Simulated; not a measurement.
# What other settings do to the phonons of Mo2CO2 monolayer

Which inputs matter for the phonons of Mo2CO2 monolayer, and which break the run?

Main program and level: unnamed code; DFT PBE, scalar-relativistic, plane waves, PAW; PAW set soft_1.

This is a report of a sequence of runs, with most program output left out.

### Step 1. The starting structure

The cell holds 5 atoms: 1 C, 2 Mo and 2 O. Its edges and angles: a = 3.093 Å, b = 3.093 Å, c = 32.600 Å, α = 90.0°, β = 90.0°, γ = 120.0°. Vacuum lies along c.

### Step 2. Linear response at the zone centre

The cell comes from relaxations at this level that are not shown. The zone centre comes first: it holds the modes that light can see, as far as symmetry allows. No field response is asked, since the mesh shows no gap.

File input.yaml:

```yaml
crystal:
  lattice:
    - [3.0933938177, 0.0, 0.0]
    - [-1.5466969089, 2.67895763, 0.0]
    - [0.0, 0.0, 32.6]
  atoms:
    - { symbol: C, position: [0.0, 0.0, 0.3067484663] }
    - { symbol: Mo, position: [0.3333333333, 0.6666666667, 0.3409941963] }
    - { symbol: Mo, position: [0.6666666667, 0.3333333333, 0.2725027363] }
    - { symbol: O, position: [0.6666666667, 0.3333333333, 0.3752807339] }
    - { symbol: O, position: [0.3333333333, 0.6666666667, 0.2382161987] }
  periodic: [true, true, false]
kpoints:
  mp_grid: { grid: [18, 18, 1] }
hamiltonian:
  xc: pbe
  pseudopotentials: { kind: paw, paw: { folder: soft_1 } }
scf:
  occupations: { method: methfessel_paxton, width: 0.2 }
output:
  eigenvalues: true
phonons:
  method: dfpt
```

Launch:

```
$ dft run input.yaml --threads 4 --pin off --max-ram 16384MiB --backend cpu --events-out ev --progress --plain --runs-dir out
```

The job ended after 5.9 min (4 threads of Arm Neoverse V1, shared host; peak memory 2.3 GiB; 23 min of CPU time).

This run has no spin polarisation, although Mo can carry a moment.

This step gave:

```
gap on the k-mesh                                       : 0 eV
sum-rule residual before enforcement                    : 6.76e-5 eV/Å²
point group                                             : -3m
area per atom                                           : 1.657 Å²
highest optical mode at the zone centre (no LO-TO term) : 732.4 cm⁻¹
lowest optical zone-centre mode                         : 157.8 cm⁻¹
```

Patterns of degenerate modes are one choice out of their space. Modes at Γ, with each element's share of the kinetic energy:

```
mode  frequency (cm⁻¹)  symmetry  C %  Mo %  O %
   1               0.0  acoustic    5    81   14
   2               0.0  acoustic    5    81   14
   3               0.0  acoustic    5    81   14
   4             157.8        Eg    0    97    3
   5             157.8        Eg    0    97    3
   6             267.9       A1g    0    86   14
   7             301.3        Eu    0    15   85
   8             301.3        Eu    0    15   85
   9             336.1        Eg    0     3   97
  10             336.1        Eg    0     3   97
  11             516.1       A2u    6    18   76
  12             530.2       A1g    0    14   86
  13             623.1       A2u   88     1   10
  14             732.4        Eu   95     4    1
  15             732.4        Eu   95     4    1
```

Displacements in mode 5 (157.8 cm⁻¹), the largest set to 1:
```
C1   0.00  0.00  0.00
Mo2 -1.00  0.12  0.00
Mo3  1.00 -0.12  0.00
O4  -0.41  0.05  0.00
O5   0.41 -0.05  0.00
```

Displacements in mode 8 (301.3 cm⁻¹), the largest set to 1:
```
C1   0.05  0.01  0.00
Mo2 -0.17 -0.04  0.00
Mo3 -0.17 -0.04  0.00
O4   1.00  0.25  0.00
O5   1.00  0.25  0.00
```

Before it was imposed, the acoustic sum rule was missed by 6.8e-5 eV/Å². Small misses are needed for a sound result but don't prove that mesh and cutoff are converged. The lowest optical mode is real, 158 cm⁻¹.

### Step 3. Phonons on a q mesh

Stability and thermal properties need the whole zone. Linear response on a 4×4×1 q mesh gives force constants as far as a supercell of that size would.

Changes to input.yaml since step 2:

```diff
@@ -13,3 +13,3 @@
 kpoints:
-  mp_grid: { grid: [18, 18, 1] }
+  mp_grid: { grid: [20, 20, 1] }
 hamiltonian:
@@ -23 +23,10 @@
   method: dfpt
+  qmesh: [4, 4, 1]
+  temperatures: { t_max: 1000, t_step: 50 }
+  qpath:
+    path:
+      - [0.0, 0.0, 0.0]
+      - [0.5, 0.0, 0.0]
+      - [0.33333333, 0.33333333, 0.0]
+      - [0.0, 0.0, 0.0]
+    npoints: 10
```

Elapsed: 46 min, on 4 threads; peak memory 5.5 GiB; 3 h of CPU time.

Numbers from this step:

```yaml
sum_rule_residual_before_enforcement: 2.97e-5 eV/Å²
lowest_frequency_on_the_path: -143.9 cm⁻¹
highest_frequency_on_the_path_or_at_a_solved_wavevector: 742.4 cm⁻¹
highest_optical_mode_at_the_zone_centre_no_lo_to_term: 732.3 cm⁻¹
lowest_optical_zone_centre_mode: 149.6 cm⁻¹
lowest_mode_on_the_q_mesh_acoustic_modes_at_gamma_apart: -143.2 cm⁻¹
```

Frequencies (cm⁻¹) solved at each irreducible wavevector; negative means imaginary. Frequencies by wavevector, by row:

```
q in reciprocal lattice units  star  mode 1  mode 2  mode 3  mode 4  mode 13  mode 14  mode 15
                        0 0 0     1       0       0       0   149.6    622.3    732.3    732.3
                     0 0.25 0     6   -60.7    35.4    86.7   121.9    627.7    733.6    734.4
                     0 -0.5 0     3  -131.7   -97.4    61.3   119.7    626.7    722.9    729.7
                  0.25 0.25 0     6  -143.2   -89.8    82.9   125.4    614.1    728.4    742.4
```

Symmetry leaves 4 wavevectors to solve. The lowest mode among them, the acoustic zeros apart, lies at q = (0.25, 0.25, 0) and is imaginary, 143.2i cm⁻¹, so the energy falls along it.

### Step 4. Test: SCF threshold 1e-05 eV

The change under test: SCF threshold 1e-05 eV. Left out, the threshold of a response run is 1e-10 eV or tighter, since second derivatives need a tighter ground state than energies do; the typed value is looser. Against the base run the input also has a 2×2×1 q mesh, a 18×18×1 k mesh and a cap on SCF iterations.

Changes to input.yaml since step 3:

```diff
@@ -13,3 +13,3 @@
 kpoints:
-  mp_grid: { grid: [20, 20, 1] }
+  mp_grid: { grid: [18, 18, 1] }
 hamiltonian:
@@ -19,2 +19,4 @@
   occupations: { method: methfessel_paxton, width: 0.2 }
+  max_iter: 50
+  convergence: { dr2_threshold: 1.0e-05 }
 output:
@@ -23,3 +25,3 @@
   method: dfpt
-  qmesh: [4, 4, 1]
+  qmesh: [2, 2, 1]
   temperatures: { t_max: 1000, t_step: 50 }
```

The job ended after 5.5 min (4 threads; peak memory 1.9 GiB).

The run was cut off at the time limit after its SCF cycle had converged; no result of it is taken.

The program's message: “Warning: r”

The fault put into the input: an SCF threshold too loose for phonons.

### Step 5. Test: Gaussian smearing 0.01 eV

The change under test: Gaussian smearing 0.01 eV. Smearing changes how the states near the Fermi level or the gap screen a displacement. Against the base run the input also has a 2×2×1 q mesh and a 18×18×1 k mesh.

Changes to input.yaml since step 4:

```diff
@@ -18,5 +18,3 @@
 scf:
-  occupations: { method: methfessel_paxton, width: 0.2 }
-  max_iter: 50
-  convergence: { dr2_threshold: 1.0e-05 }
+  occupations: { method: gaussian, width: 0.01 }
 output:
```

Wall time 5.5 min (4 threads); peak memory 1.9 GiB.

The run was cut off at the time limit after its SCF cycle had converged; no result of it is taken.

The program's message: “Warning: r”

### Step 6. Test: Fermi-Dirac smearing 0.25 eV

The change under test: Fermi-Dirac smearing 0.25 eV. Smearing changes how the states near the Fermi level or the gap screen a displacement. Against the base run the input also has a 2×2×1 q mesh and a 18×18×1 k mesh.

Changes to input.yaml since step 5:

```diff
@@ -18,3 +18,3 @@
 scf:
-  occupations: { method: gaussian, width: 0.01 }
+  occupations: { method: fermi_dirac, width: 0.25 }
 output:
```

Elapsed: 5.5 min, on 4 threads; peak memory 2.1 GiB.

The run was cut off at the time limit after its SCF cycle had converged; no result of it is taken.

The program's message: “Warning: r”

### Step 7. Summary of results

- highest optical mode at the zone centre (no LO-TO term), base: 732 cm⁻¹
- lowest optical zone-centre mode, base: 150 cm⁻¹

With SCF threshold 1e-05 eV the run was stopped at its time limit after 329 s, which says nothing on the setting. With Gaussian smearing 0.01 eV the run was stopped at its time limit after 329 s, which says nothing on the setting. With Fermi-Dirac smearing 0.25 eV the run was stopped at its time limit after 329 s, which says nothing on the setting. The base run itself has imaginary modes: it ran to its end, but the structure is not a minimum. With no gap, or one that is small against the smearing, the frequencies hang on the k mesh and the smearing, most of all near Kohn anomalies. In a sheet or slab the interpolated bending branch near Γ is rough, since the rotational sum rule isn't imposed. The starting cell was built on a prototype and not taken from a measurement. These are harmonic frequencies at zero temperature: anharmonic shifts, linewidths and thermal expansion are left out.

[Logs are printed without paths, hosts, clocks, repeated set-up lines and the standing remarks that a program may print on its own settings, such as how far it seeks lower states.]

[Hosts, paths, dates, database ids (printed as entryN), source tags and the programs' standing remarks are cut or masked in the printed files.]
